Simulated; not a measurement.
## Σ3 (111) boundary in bcc Mo: structure and resistance

Wanted: what the Σ3 (111) boundary in bcc Mo costs an interconnect.

Main program and level: unnamed code; plane-wave DFT, PBE, PAW files; relaxation of a bicrystal slab with its lowest layers held; PAW set soft_1, in the first sound run; inputs show where later runs differ.

Most raw output is cut from this account.

### Step 1. The starting structure

The cell holds 21 atoms: 21 Mo. Cell: a = 4.451 Å, b = 4.451 Å, c = 30.078 Å, α = 90.0°, β = 90.0°, γ = 120.0°. It derives from Mo. built on the (1 1 1) plane; 2 overlapping atoms removed and the grains opened by 0 Å. Vacuum lies along c.

### Step 2. Relaxing the bicrystal

The boundary is built by mirroring the lower grain in the boundary plane and removing any atoms that overlap. A thin bicrystal slab is relaxed first, with the lowest layers held and the upper grain free to shift and open.

Input file input.yaml:

```yaml
crystal:
  lattice:
    - [4.4505300808, 0.0, 0.0]
    - [-2.2252650404, 3.8542721103, 0.0]
    - [0.0, 0.0, 30.0776736206]
  atoms:
    - { symbol: Mo, position: [0.0, 0.0, 0.1662362609] }
    - { symbol: Mo, position: [0.3333333333, 0.6666666667, 0.1964400812] }
    - { symbol: Mo, position: [0.6666666667, 0.3333333333, 0.2266439015] }
    - { symbol: Mo, position: [0.0, 0.0, 0.2568477218] }
    - { symbol: Mo, position: [0.3333333333, 0.6666666667, 0.2870515421] }
    - { symbol: Mo, position: [0.6666666667, 0.3333333333, 0.3172553623] }
    - { symbol: Mo, position: [0.0, 0.0, 0.3474591826] }
    - { symbol: Mo, position: [0.3333333333, 0.6666666667, 0.3776630029] }
    - { symbol: Mo, position: [0.6666666667, 0.3333333333, 0.4078668232] }
    - { symbol: Mo, position: [0.0, 0.0, 0.4380706435] }
    - { symbol: Mo, position: [0.3333333333, 0.6666666667, 0.498478284] }
    - { symbol: Mo, position: [0.0, 0.0, 0.5286821043] }
    - { symbol: Mo, position: [0.6666666667, 0.3333333333, 0.5588859246] }
    - { symbol: Mo, position: [0.3333333333, 0.6666666667, 0.5890897449] }
    - { symbol: Mo, position: [0.0, 0.0, 0.6192935652] }
    - { symbol: Mo, position: [0.6666666667, 0.3333333333, 0.6494973855] }
    - { symbol: Mo, position: [0.3333333333, 0.6666666667, 0.6797012058] }
    - { symbol: Mo, position: [0.0, 0.0, 0.709905026] }
    - { symbol: Mo, position: [0.6666666667, 0.3333333333, 0.7401088463] }
    - { symbol: Mo, position: [0.3333333333, 0.6666666667, 0.7703126666] }
    - { symbol: Mo, position: [0.0, 0.0, 0.8005164869] }
kpoints:
  mp_grid: { grid: [6, 6, 1] }
hamiltonian:
  xc: pbe
  pseudopotentials: { kind: paw, paw: { folder: soft_1 } }
scf:
  occupations: { method: fermi_dirac, width: 0.1 }
relax:
  f_tol: 0.03
  max_steps: 80
  constraints: [{ sites: [0, 1, 2, 3] }]
```

On the command line:

```bash
$ dft run input.yaml --threads 8 --pin off --max-ram 15360MiB --backend cpu --events-out ev --progress --plain --runs-dir out
```

Wall time 5.3 min (8 threads of Intel Xeon at 2.50GHz (Skylake/Cascade Lake), shared host); peak memory 2.7 GiB.

Relaxation path:

| step | energy less that of the first step (eV) | largest force component (eV/Å) |
| --- | --- | --- |
| 1 | 0.0000 | 1.8921 |
| 2 | -0.8099 | 0.8958 |
| 3 | -1.1199 | 0.5320 |
| 4 | -1.3030 | 0.2806 |
| 5 | -1.3990 | 0.1308 |
| 6 | -1.4112 | 0.0776 |
| 7 | -1.4117 | 0.0406 |
| 8 | -1.4120 | 0.0122 |

The run keeps the 6 symmetry operations that it works with, so distortions that break them were not tested.

The atoms that moved most (Å):

| atom | dx | dy | dz | length |
| --- | --- | --- | --- | --- |
| Mo21 | 0.000 | 0.000 | -0.734 | 0.734 |
| Mo11 | 0.000 | 0.000 | -0.703 | 0.703 |
| Mo13 | 0.000 | 0.000 | -0.593 | 0.593 |
| Mo20 | 0.000 | 0.000 | -0.561 | 0.561 |
| Mo14 | 0.000 | 0.000 | -0.549 | 0.549 |
| Mo16 | 0.000 | 0.000 | -0.524 | 0.524 |
| Mo15 | 0.000 | 0.000 | -0.518 | 0.518 |
| Mo18 | 0.000 | 0.000 | -0.492 | 0.492 |

The relaxed structure:

```cif
data_structure
_symmetry_space_group_name_H-M 'P 1'
_symmetry_Int_Tables_number 1
_cell_length_a 4.4505
_cell_length_b 4.4505
_cell_length_c 30.0777
_cell_angle_alpha 90.000
_cell_angle_beta 90.000
_cell_angle_gamma 120.000
_cell_volume 515.94
loop_
_atom_site_label
_atom_site_type_symbol
_atom_site_fract_x
_atom_site_fract_y
_atom_site_fract_z
_atom_site_occupancy
Mo1 Mo 0.00000 0.00000 0.16624 1
Mo2 Mo 0.33333 0.66667 0.19644 1
Mo3 Mo 0.66667 0.33333 0.22664 1
Mo4 Mo 0.00000 0.00000 0.25685 1
Mo5 Mo 0.33333 0.66667 0.28728 1
Mo6 Mo 0.66667 0.33333 0.31791 1
Mo7 Mo 0.00000 0.00000 0.34829 1
Mo8 Mo 0.33333 0.66667 0.37901 1
Mo9 Mo 0.66667 0.33333 0.41113 1
Mo10 Mo 0.00000 0.00000 0.43421 1
Mo11 Mo 0.33333 0.66667 0.47510 1
Mo12 Mo 0.00000 0.00000 0.51604 1
Mo13 Mo 0.66667 0.33333 0.53916 1
Mo14 Mo 0.33333 0.66667 0.57085 1
Mo15 Mo 0.00000 0.00000 0.60209 1
Mo16 Mo 0.66667 0.33333 0.63206 1
Mo17 Mo 0.33333 0.66667 0.66338 1
Mo18 Mo 0.00000 0.00000 0.69354 1
Mo19 Mo 0.66667 0.33333 0.72732 1
Mo20 Mo 0.33333 0.66667 0.75166 1
Mo21 Mo 0.00000 0.00000 0.77613 1
```

Numbers from this step:

* free energy: -104068.5958 eV
* energy at zero smearing: -104068.3059 eV
* Fermi energy: 11.97 eV

The largest force component on a free atom ends at 0.012 eV/Å, under the tolerance of 0.03, after 8 steps.

### Step 3. Transmission across the boundary

Bulk layers of each grain are laid under and over the relaxed boundary, and a lead is named in the middle of each, away from the free faces. The mesh across the current, 16×16, is finer than the density's, because channels open and close sharply across the zone. Energies from -0.1 to 0.1 eV in steps of 0.05 eV are too few for the program's thermal sum, so it prints no conductance; for a metal the transmission near the Fermi level serves, at a fraction of the cost.

This step: plane-wave DFT, PBE, PAW files; ballistic transport by layer matching (Landauer), zero bias; boundary relaxed in a short slab, bulk layers laid on; PAW set soft_1.

System of this step: Σ3 (111) boundary in bcc Mo. The cell holds 47 atoms: 47 Mo. Its edges and angles: a = 4.451 Å, b = 4.451 Å, c = 50.173 Å, α = 90.0°, β = 90.0°, γ = 120.0°. It derives from Mo. Regions: lower grain, 19 atoms (19 Mo); boundary, 13 atoms (13 Mo); upper grain, 15 atoms (15 Mo). Vacuum lies along c.

Input file input.yaml:

```yaml
crystal:
  lattice:
    - [4.4505300808, 0.0, 0.0]
    - [-2.2252650404, 3.8542721103, 0.0]
    - [0.0, 0.0, 50.1732176362]
  atoms:
    - { symbol: Mo, position: [-8.3333333333, -16.6666666667, 0.0797238086] }
    - { symbol: Mo, position: [-8.0, -16.0, 0.0978302943] }
    - { symbol: Mo, position: [-7.6666666667, -15.3333333333, 0.11593678] }
    - { symbol: Mo, position: [-7.3333333333, -14.6666666667, 0.1340432658] }
    - { symbol: Mo, position: [-7.0, -14.0, 0.1521497515] }
    - { symbol: Mo, position: [-6.6666666667, -13.3333333333, 0.1702562372] }
    - { symbol: Mo, position: [-6.3333333333, -12.6666666667, 0.1883627229] }
    - { symbol: Mo, position: [-6.0, -12.0, 0.2064692086] }
[... 35 atom lines left out ...]
    - { symbol: Mo, position: [-6.3333333333, -12.6666666667, 0.8659567342] }
    - { symbol: Mo, position: [-6.6666666667, -13.3333333333, 0.88406322] }
    - { symbol: Mo, position: [-7.0, -14.0, 0.9021697057] }
    - { symbol: Mo, position: [-7.3333333333, -14.6666666667, 0.9202761914] }
kpoints:
  mp_grid: { grid: [7, 7, 1] }
hamiltonian:
  xc: pbe
  pseudopotentials: { kind: paw, paw: { folder: soft_1 } }
scf:
  occupations: { method: fermi_dirac, width: 0.1 }
output:
  transmission:
    leads: [[10, 11], [38, 39]]
    kmesh: [16, 16]
    e_range: [-0.1, 0.1]
    de: 0.05
  write_potential: true
  write_density: true
  volumetric_format: npy
  elf: true
```

The job ended after 8.4 min (8 threads; peak memory 11 GiB; 43 min of CPU time).

Numbers from this step:

```
free energy                                    : -232925.9957 eV
energy at zero smearing                        : -232925.4632 eV
Fermi energy                                   : 17.41 eV
cell area                                      : 17.15 Å²
transmission per spin nearest the Fermi level  : 1.339
open channels per spin nearest the Fermi level : 2.680
open channels per spin, upper lead             : 2.680
step of the lead's potential                   : 15.8 meV
step of the upper lead's potential             : 19.5 meV
```

Per spin. Transmission, zone mean against energy, zero at the Fermi level:

| energy (eV) | transmission, zone mean |
| --- | --- |
| -0.1000 | 1.41 |
| -0.0500 | 1.43 |
| 0.0000 | 1.34 |
| 0.0500 | 1.32 |
| 0.1000 | 1.37 |

Per spin. Table of open channels, zone mean by energy, zero at the Fermi level:

| energy (eV) | lead | upper lead |
| --- | --- | --- |
| -0.1000 | 2.73 | 2.73 |
| -0.0500 | 2.68 | 2.68 |
| 0.0000 | 2.68 | 2.68 |
| 0.0500 | 2.70 | 2.66 |
| 0.1000 | 2.82 | 2.77 |

Transmission over k1 and k2. At 0.0000 eV from the Fermi level.

Ten even steps from '_' (0.00) to '@' (3.30):
```
####%%==____==%%####%%--____--%%
##%%@@%%..__..%%@@%%##--..__..--
--==%%%%--::::--%%%%==--________
____..--::::::::::--..______..__
--____::::--------::::____------
##==..::::----------::::..==##%%
##%%%%--::------------::--%%%%##
####@@%%::--------------::%%@@##
####%%%%--::------------::--%%%%
##%%##==..::::----------::::..==
--------____::::--------::::____
____..______..--::::::::::--..__
--________--==%%%%--::::--%%%%==
##--..__..--##%%@@%%..__..%%@@%%
##%%--____--%%####%%==____==%%##
######--__--##########--__--####
```
Columns: k1 (b1) from -0.5 to 0.438; rows upwards: k2 (b2) from -0.5 to 0.438.

Open channels over k1 and k2. At 0.0000 eV from the Fermi level.

Ten even steps from '_' (0.00) to '@' (6.00):
```
****%%++....++%%******++____++**
**%%@@%%++..++%%@@%%**++..__..++
--++%%%%++----++%%%%++--________
__..++++++------++++++..____..__
--....----------------....--++++
**++++------------------++++****
**%%%%++----------------++%%%%**
****@@%%++--------------++%%@@**
****%%%%++----------------++%%%%
******++++------------------++++
--++++--....----------------....
____..____..++++++------++++++..
--________--++%%%%++----++%%%%++
**++..__..++**%%@@%%++..++%%@@%%
****++____++******%%++....++%%**
******--__--**********--__--****
```
Columns: k1 (b1) from -0.5 to 0.438; rows upwards: k2 (b2) from -0.5 to 0.438.

Electrostatic potential energy in the ca plane at fractional y = 0.000, with atoms of Mo within 0.2 Å of it. With pseudopotentials it is smooth inside the atoms' cores, unlike the true potential.

Values in eV, 7 rows by 16 columns, each cell a mean:
```
-42   4 -15 -34  11 -32 -17   4 -41   0 -11 -37  13  21  21  21
  5  16  12   7  17   8  11  16   5  15  13   7  18  21  21  21
 18  16  17  17  16  17  17  16  17  16  17  18  18  20  21  21
 17  15  16  17  14  17  16  15  17  15  15  18  17  20  21  21
 17  17  17  17  17  17  17  17  17  17  17  17  19  20  21  21
 -8  14   5  -4  16  -3   4  14  -7  12   8  -5  17  21  21  21
-50   0 -22 -42   8 -40 -24   1 -49  -5 -17 -45  11  21  21  21
```
Columns run along c (16.0 Å, from fractional 0.68 to 1.00 of the cell; values clipped at the 3rd and 97th percentile), rows up along a (4.5 Å). Atoms in or near the plane, at fractional coordinates: Mo at (0.68, 0.00), Mo at (0.74, 0.00), Mo at (0.79, 0.00), Mo at (0.85, 0.00), Mo at (0.90, 0.00).

ELF in the ca plane at fractional y = 0.000, with atoms of Mo within 0.2 Å of it. It is the smooth field of the valence electrons, not physical close to the nuclei.

Values, 7 rows by 16 columns, each cell a mean:
```
0.65 0.35 0.47 0.59 0.29 0.58 0.49 0.34 0.64 0.38 0.45 0.62 0.26 0.32 0.11 0.01
0.32 0.36 0.31 0.31 0.39 0.31 0.31 0.37 0.32 0.34 0.31 0.32 0.34 0.26 0.07 0.01
0.39 0.35 0.36 0.38 0.36 0.38 0.37 0.35 0.39 0.35 0.34 0.39 0.23 0.10 0.04 0.00
0.34 0.29 0.30 0.33 0.30 0.33 0.31 0.29 0.34 0.30 0.28 0.32 0.15 0.07 0.03 0.00
0.37 0.39 0.37 0.37 0.39 0.37 0.37 0.39 0.37 0.38 0.35 0.38 0.29 0.14 0.04 0.00
0.41 0.33 0.32 0.37 0.35 0.37 0.33 0.34 0.41 0.32 0.32 0.40 0.31 0.30 0.08 0.01
0.62 0.39 0.52 0.60 0.30 0.59 0.53 0.37 0.62 0.42 0.49 0.62 0.27 0.32 0.12 0.01
```
Columns run along c (16.0 Å, from fractional 0.68 to 1.00 of the cell), rows up along a (4.5 Å). Atoms in or near the plane, at fractional coordinates: Mo at (0.68, 0.00), Mo at (0.74, 0.00), Mo at (0.79, 0.00), Mo at (0.85, 0.00), Mo at (0.90, 0.00).

Valence density in the ca plane at fractional y = 0.000, with atoms of Mo within 0.2 Å of it. It is the smooth field of the valence electrons, not physical close to the nuclei.

Ten even steps from '0' (0.0 e/Å³) to '9' (7.0 e/Å³), each cell a mean:
```
89620016983001488510027972001588410000000000
34200002431000134200012431000243100000000000
00000000000000000000000000000000000000000000
00000000000000000000000000000000000000000000
00000000000000000000000000000000000000000000
00000000000000000000000000000000000000000000
00000000000000000000000000000000000000000000
00000000000000000000000000000000000000000000
00000000000000000000000000000000000000000000
12100001210000012100001210000122000000000000
67410014752000366310015751001366300000000000
99720027994101599610038983001699510000000000
```
Columns run along c (16.0 Å, from fractional 0.68 to 1.00 of the cell), rows up along a (4.5 Å). Atoms in or near the plane, at fractional coordinates: Mo at (0.68, 0.00), Mo at (0.74, 0.00), Mo at (0.79, 0.00), Mo at (0.85, 0.00), Mo at (0.90, 0.00).

Over the solved energies the transmission per spin lies between 1.32 and 1.43, out of 2.72 channels of the lead on average (up to 2.82).

### Step 4. Specific resistance

This step: plane-wave DFT, PBE, PAW files; ballistic transport by layer matching (Landauer), zero bias; specific resistance of the boundary; PAW set soft_1.

This step gave:

```yaml
area_resistance: 0.7973 fΩ m²
t_over_the_leads_mean_channel_count: 0.5058
```

Averaged over the energies near the Fermi level, 50.6 % of the channels pass, which makes 0.797 fΩ m².

By hand, with T and the leads' channels N averaged over the energies near the Fermi level: RA = A (h/2e²)(1/T − ½[1/N₁ + 1/N₂]) = 17.15×10⁻²⁰ m² × 12 906 Ω × (1/1.372 − ½[1/2.722 + 1/2.703]) = 0.797 fΩ m².

### Step 5. Single-crystal slab for reference

The free faces cost energy too. A single-crystal slab with the same faces and held layers is relaxed, so that they cancel.

This step: plane-wave DFT, PBE, PAW files; relaxation of a single-crystal slab with its lowest layers held; PAW set soft_1.

System of this step: Mo slab, plane (1, 1, 1). The cell holds 22 atoms: 22 Mo. Its edges and angles: a = 4.451 Å, b = 4.451 Å, c = 30.078 Å, α = 90.0°, β = 90.0°, γ = 120.0°. It derives from Mo. Vacuum lies along c.

Input file input.yaml:

```yaml
crystal:
  lattice:
    - [4.4505300808, 0.0, 0.0]
    - [-2.2252650404, 3.8542721103, 0.0]
    - [0.0, 0.0, 30.0776736206]
  atoms:
    - { symbol: Mo, position: [0.0, 0.0, 0.1662362609] }
    - { symbol: Mo, position: [0.3333333333, 0.6666666667, 0.1964400812] }
    - { symbol: Mo, position: [0.6666666667, 0.3333333333, 0.2266439015] }
    - { symbol: Mo, position: [0.0, 0.0, 0.2568477218] }
    - { symbol: Mo, position: [0.3333333333, 0.6666666667, 0.2870515421] }
    - { symbol: Mo, position: [0.6666666667, 0.3333333333, 0.3172553623] }
    - { symbol: Mo, position: [0.0, 0.0, 0.3474591826] }
    - { symbol: Mo, position: [0.3333333333, 0.6666666667, 0.3776630029] }
    - { symbol: Mo, position: [0.6666666667, 0.3333333333, 0.4078668232] }
    - { symbol: Mo, position: [0.0, 0.0, 0.4380706435] }
    - { symbol: Mo, position: [0.3333333333, 0.6666666667, 0.4682744638] }
    - { symbol: Mo, position: [0.6666666667, 0.3333333333, 0.498478284] }
    - { symbol: Mo, position: [0.0, 0.0, 0.5286821043] }
    - { symbol: Mo, position: [0.3333333333, 0.6666666667, 0.5588859246] }
    - { symbol: Mo, position: [0.6666666667, 0.3333333333, 0.5890897449] }
    - { symbol: Mo, position: [0.0, 0.0, 0.6192935652] }
    - { symbol: Mo, position: [0.3333333333, 0.6666666667, 0.6494973855] }
    - { symbol: Mo, position: [0.6666666667, 0.3333333333, 0.6797012058] }
    - { symbol: Mo, position: [0.0, 0.0, 0.709905026] }
    - { symbol: Mo, position: [0.3333333333, 0.6666666667, 0.7401088463] }
    - { symbol: Mo, position: [0.6666666667, 0.3333333333, 0.7703126666] }
    - { symbol: Mo, position: [0.0, 0.0, 0.8005164869] }
kpoints:
  mp_grid: { grid: [6, 6, 1] }
hamiltonian:
  xc: pbe
  pseudopotentials: { kind: paw, paw: { folder: soft_1 } }
scf:
  occupations: { method: fermi_dirac, width: 0.1 }
relax:
  f_tol: 0.03
  max_steps: 80
  constraints: [{ sites: [0, 1, 2, 3] }]
```

Elapsed: 1.8 min, on 8 threads; peak memory 2.9 GiB.

Step by step:

| step | energy less that of the first step (eV) | largest force component (eV/Å) |
| --- | --- | --- |
| 1 | 0.0000 | 1.9644 |
| 2 | -0.3083 | 0.5130 |
| 3 | -0.3449 | 0.2514 |
| 4 | -0.3410 | 0.2658 |
| 5 | -0.3499 | 0.0596 |
| 6 | -0.3503 | 0.0225 |

Relaxation step 4 was tried and not accepted.

The atoms that moved most (Å):

| atom | dx | dy | dz | length |
| --- | --- | --- | --- | --- |
| Mo20 | 0.000 | 0.000 | 0.250 | 0.250 |
| Mo18 | 0.000 | 0.000 | 0.145 | 0.145 |
| Mo19 | 0.000 | 0.000 | 0.139 | 0.139 |
| Mo17 | 0.000 | 0.000 | 0.112 | 0.112 |
| Mo22 | 0.000 | 0.000 | -0.110 | 0.110 |
| Mo16 | 0.000 | 0.000 | 0.101 | 0.101 |
| Mo15 | 0.000 | 0.000 | 0.084 | 0.084 |
| Mo13 | 0.000 | 0.000 | 0.083 | 0.083 |

Final coordinates:

```
Mo
1.0
     4.45053    0.00000    0.00000
    -2.22527    3.85427    0.00000
     0.00000    0.00000   30.07767
Mo
22
Direct
  0.00000 0.00000 0.16624
  0.33333 0.66667 0.19644
  0.66667 0.33333 0.22664
  0.00000 0.00000 0.25685
  0.33333 0.66667 0.28703
  0.66667 0.33333 0.31763
  0.00000 0.00000 0.34835
  0.33333 0.66667 0.37884
  0.66667 0.33333 0.40939
  0.00000 0.00000 0.43965
  0.33333 0.66667 0.47042
  0.66667 0.33333 0.50082
  0.00000 0.00000 0.53145
  0.33333 0.66667 0.56160
  0.66667 0.33333 0.59189
  0.00000 0.00000 0.62264
  0.33333 0.66667 0.65322
  0.66667 0.33333 0.68454
  0.00000 0.00000 0.71452
  0.33333 0.66667 0.74841
  0.66667 0.33333 0.77256
  0.00000 0.00000 0.79685
```

This step gave:

```
free energy             : -109026.6753 eV
energy at zero smearing : -109026.3962 eV
Fermi energy            : 12.78 eV
```

The largest force component on a free atom ends at 0.023 eV/Å, under the tolerance of 0.03, after 6 steps.

### Step 6. Bulk reference

The perfect crystal gives the energy per atom, for the atoms by which bicrystal and slab differ.

This step: plane-wave DFT, PBE, PAW files; bulk reference; PAW set soft_1.

System of this step: Mo. Symmetry: Im-3m, No. 229, cubic system. The conventional cell has a = 3.147 Å, b = 3.147 Å, c = 3.147 Å, α = 90.00°, β = 90.00°, γ = 90.00°. Mo has 8 Mo at 2.73 Å nearest.

input.yaml, the sections that differ from step 5:

```yaml
crystal:
  lattice:
    - [-1.5735, 1.5735, 1.5735]
    - [1.5735, -1.5735, 1.5735]
    - [1.5735, 1.5735, -1.5735]
  atoms:
    - { symbol: Mo, position: [0.0, 0.0, 0.0] }
kpoints:
  mp_grid: { grid: [19, 19, 19] }
# hamiltonian, scf: as in step 5
# relax: removed
```

Elapsed: 1.6 s, on 8 threads; peak memory 0.31 GiB; 4.5 s of CPU time.

This step gave:

* free energy: -4956.0648 eV
* energy at zero smearing: -4956.0543 eV
* Fermi energy: 21.16 eV

### Step 7. Boundary energy

This step: plane-wave DFT, PBE, PAW files; bicrystal less single-crystal slab less bulk atoms, a boundary area; PAW set soft_1.

Numbers from this step:

* excess energy of the cell: 2.036 eV
* boundary energy: 1.902 J/m²

The boundary costs 1.9 J/m².

By hand: 2.04 eV / 17.15 Å² × 16.02 = 1.90 J/m².

### Step 8. Summary of results

* specific resistance of the boundary: 0.797 fΩ m²
* share of channels that pass: 0.506
* boundary energy: 1.90 J/m²

In words: The boundary has a specific resistance of 0.80 fΩ m² and an energy of 1.9 J/m². The boundary reflects 49 % of the channels; 0.80 fΩ m² is 8.0×10⁻¹² Ω·cm². That equals the resistance of 14 nm of bulk Mo at 300 K (measured 5.52 µΩ cm, CRC Handbook of Chemistry and Physics, 84th ed., 2003, Electrical Resistivity of Pure Metals). One starting structure was relaxed; another shift or atom count at the boundary may lie lower.

[Logs are printed without paths, hosts, clocks, repeated set-up lines and the standing remarks that a program may print on its own settings, such as how far it seeks lower states.]

[Hosts, paths, dates, database ids (printed as entryN), source tags and the programs' standing remarks are cut or masked in the printed files.]
